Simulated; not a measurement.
# Ca5Cd3O8 (Cd on 38 % of the Ca sites, one arrangement): spectral function in the small cell's zone, part 4 of 4

Wanted: the spectral function A(k,E) of Ca5Cd3O8 (Cd on 38 % of the Ca sites, one arrangement) along the parent's path. Spin–orbit coupling is left out of the bands unless a step names it.

DFT, PBE, plane-wave PAW, default files, scalar-relativistic (the session's first sound run).

So far, gap on the k-mesh (eV): step 3 (effective bands) 2.20.

The structure was built from a prototype and need not be the compound's stable phase.

### Step 4. With LDA (continued)

Level of this step: DFT, LDA, plane-wave PAW, default files, scalar-relativistic.

Peaks of A(k,E) at the labelled points: for each region the eleven nearest the zero at most, each over 6 % of that point's highest, and the highest may be left out; weight and spread sum the levels within three half widths or 0.3 eV, so near peaks share levels. Peaks of the spectral function, the first 40 of 53 rows:

```
point  weight on  E (eV)  A (1/eV)  weight near the peak  rms spread of levels (eV)
    Γ      total   -0.93     1.638                 0.563                      0.119
    Γ      total   -0.39     10.38                 2.854                       0.08
    Γ      total    2.07     3.146                 0.792                          0
    Γ      total    6.61     2.517                 1.641                       0.11
    X      total   -3.51     0.422                  0.12                      0.101
    X      total   -2.41     3.713                 0.991                      0.022
    X      total   -1.15     4.102                 1.856                      0.116
    X      total   -0.93     3.778                 1.878                      0.122
    X      total   -0.55     1.135                 0.357                      0.096
    X      total    4.71     2.725                 0.686                      0.006
    X      total    5.33     1.561                 0.382                          0
    X      total    6.57     0.355                 0.109                      0.104
    U      total   -3.23     0.647                 0.191                      0.096
    U      total   -2.25     1.751                  0.96                      0.129
    U      total   -2.03     2.913                 1.736                      0.154
    U      total   -1.85     3.754                  1.47                       0.11
    U      total   -1.39     0.586                 0.175                      0.161
    U      total   -1.05     1.069                 0.346                       0.08
    U      total   -0.53     1.014                 0.222                      0.015
    U      total   -0.23     1.652                 0.434                      0.084
    U      total    5.07     0.777                 0.247                      0.138
    U      total    5.53     2.022                 0.571                      0.055
    U      total    6.41     0.879                 0.214                      0.027
    K      total   -3.23     0.647                 0.191                      0.096
    K      total   -2.25     1.751                  0.96                      0.129
    K      total   -2.03     2.913                 1.736                      0.154
    K      total   -1.85     3.754                  1.47                       0.11
    K      total   -1.39     0.586                 0.175                      0.161
    K      total   -1.05     1.069                 0.346                       0.08
    K      total   -0.53     1.014                 0.222                      0.015
    K      total   -0.23     1.652                 0.434                      0.084
    K      total    5.07     0.777                 0.247                      0.138
    K      total    5.53     2.022                 0.571                      0.055
    K      total    6.41     0.879                 0.214                      0.027
    L      total   -3.51     2.245                 0.639                      0.085
    L      total   -2.33     0.937                 0.244                      0.032
    L      total   -1.37     2.031                 0.516                      0.045
    L      total   -0.55     4.354                  1.26                      0.052
    L      total    4.71     1.071                 0.265                      0.006
    L      total    5.33     1.157                 0.281                          0
```

Edge weights, by row:

```
state (among the solved points)  E (eV)    k1    k2    k3  weight
                    valence top  -0.087  0.25  0.25  0.25    0.35
                    valence top  -0.087  0.75  0.75  0.75    0.35
                    valence top  -0.087  0.75  0.25  0.25   0.149
                    valence top  -0.087  0.25  0.75  0.75   0.149
              conduction bottom   2.072     0     0     0   0.792
              conduction bottom   2.072   0.5     0     0   0.126
              conduction bottom   2.072   0.5   0.5     0   0.014
              conduction bottom   2.072   0.5     0   0.5   0.014
```

Side by side:

```
              quantity  this run  base run  difference
gap on the k-mesh (eV)    2.0717    2.1996      -0.128
```

The two runs differ clearly in the gap on the k-mesh: 2.07 eV against 2.20 eV.

At this level the gap is 2.07 eV on the k-mesh of the self-consistent run, which can miss the band edges. The largest force, 0.13 eV/Å, shows that the atoms would still move at this level, mesh and basis. At -7.6 GPa the cell is away from the equilibrium volume of this level: left free, it would shrink.

### Step 5. What came out

| Property | Result |
| --- | --- |
| least gap of the main run, on its meshes and path | 2.20 eV |
| valence top among the solved points | -0.09 eV, weight 0.35 at (0.25, 0.25, 0.25) of the small cell's zone |
| conduction bottom among the solved points | 2.20 eV, weight 0.79 at (0.00, 0.00, 0.00) of the small cell's zone |
| weight of the stored levels near the edges (6 eV each way at most) held by levels of under half a state | 71 %, in 23.7 levels a point |
| strongest listed peak within 13 eV of the zero, at 1486.7 eV | 6.2 eV binding, mostly Cd 4d |
| strongest listed peak within 13 eV of the zero, at 21.2 eV | 0.4 eV binding, mostly O 2p |
| Cd 4d centre of the filled part | -6.08 eV (10.0 states an atom) |

What this shows: In Ca5Cd3O8 (Cd on 38 % of the Ca sites, one arrangement), 7 % of the unfolded weight of the stored levels near the edges (6 eV each way at most) lies in levels of weight 0.8 or more, which follow one band of the small cell, and 71 % in levels under 0.5; close or degenerate levels can share a band's weight without a visible splitting, and the cell has a gap of 2.20 eV. At 21.2 eV the valence spectrum has its highest listed peaks within 10.8 eV at 0.4 eV (O 2p), 1.2 eV (O 2p), 3.3 eV (O 2p) and 6.3 eV (Cd 4d). At 1486.7 eV the valence spectrum has its highest listed peak within 13 eV at 6.2 eV (Cd 4d). The shell named is the one with most of the intensity, cross sections included, not always the one with most states there. With LDA, the gap moves from 2.20 to 2.07 eV. Semilocal functionals put filled localised shells such as Cd 4d too near the top of the filled states. The spectra rest on a 4×4×4 mesh, so closely spaced maxima can be ripples of the mesh. Spin–orbit coupling is left out, which matters for the heavy atoms here. Semilocal Kohn–Sham gaps are too small. Point labels of the unfolded spectra are those of the small cell's ideal zone; band tables of other cells use their own zones, and a strained cell shifts the points a little. One cell of 16 atoms and one direction of each star were sampled; over many such cells the split levels would merge into broadened bands.

Measured cost of the runs behind these results (Ca5Cd3O8, 16 atoms, k-mesh 4×4×4, cutoff 420 eV), all on 4 threads of Intel Xeon Platinum 8488C (Sapphire Rapids), shared host:

| run | level | wall time |
| --- | --- | --- |
| relaxation of atoms | PBE | 7.4 s |
| SCF, states at listed k-points, fields at the nuclei and DOS | PBE | 11 s |
| SCF and states at listed k-points | LDA | 9.2 s |

[Logs are printed without paths, hosts, clocks, repeated set-up lines and the standing remarks that a program may print on its own settings, such as how far it seeks lower states.]

[Hosts, paths, dates, database ids (printed as entryN), source tags and the programs' standing remarks are cut or masked in the printed files.]

[Maps of the electrostatic potential energy from the program leave out the sawtooth potential of an applied field or a dipole correction, so their vacuum need not be flat; work functions include it.]
